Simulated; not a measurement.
# Settings and their price: generalised stacking fault on (110) of a LiCl-LiBr solid solution (56 atoms)

The cell holds 56 atoms: 28 Li, 10 Br and 18 Cl. Cell: a = 7.448 Å, b = 5.266 Å, c = 26.488 Å, α = 90.0°, β = 82.6°, γ = 90.0°. It derives from LiCl and LiBr. Rock-salt LiCl lattice (a = 5.2663 Å, the value set for the mixture), cell with z along [110], 2 x 1 x 7 periods; the third cell vector is tilted by 0.917 of 1/2[1-10] and lengthened by 0.2 Å, so the cell holds one fault; displaced by a Gaussian of 0.01 Å; 10 of 28 Cl sites given to Br at random (lattice constant by Vegard's rule between LiCl and LiBr).

Geometry: as built.

Reference run: Kohn-Sham DFT, PBE, PAW (set soft_2), plane waves, cutoff 420 eV, k-mesh 2×3×1, fermi-dirac smearing of 0.05 eV.

| Property | Result |
| --- | --- |
| r.m.s. force component | 0.08928 eV/Å |
| pressure | 0.3226 GPa |
| gap (highest filled to lowest empty level) | 5.438 eV |
| SCF cycles | 6 |
| time | 45 s on 4 threads of Arm Neoverse V2, shared host |

Variants, in no order:
A. support functions medium
B. functional revPBE
C. cutoff 250 eV
D. cutoff 200 eV

**Question.** Rank the variants by how far their forces lie from the reference's, least first.

A, C, B, D.

```csv
variant,"Δ force, r.m.s. (meV/Å)",share of r.m.s. force (%)
A. support functions medium,0.097,0.108
C. cutoff 250 eV,1.24,1.38
B. functional revPBE,3.71,4.15
D. cutoff 200 eV,7.35,8.23
```

The cell is under 6 Å thick along one periodic direction, so every atom has periodic images of itself close by, which move with it and show among its neighbours and in g(r).

[Logs are printed without paths, hosts, clocks, repeated set-up lines and the standing remarks that a program may print on its own settings, such as how far it seeks lower states.]

[Hosts, paths, dates, database ids (printed as entryN), source tags and the programs' standing remarks are cut or masked in the printed files.]
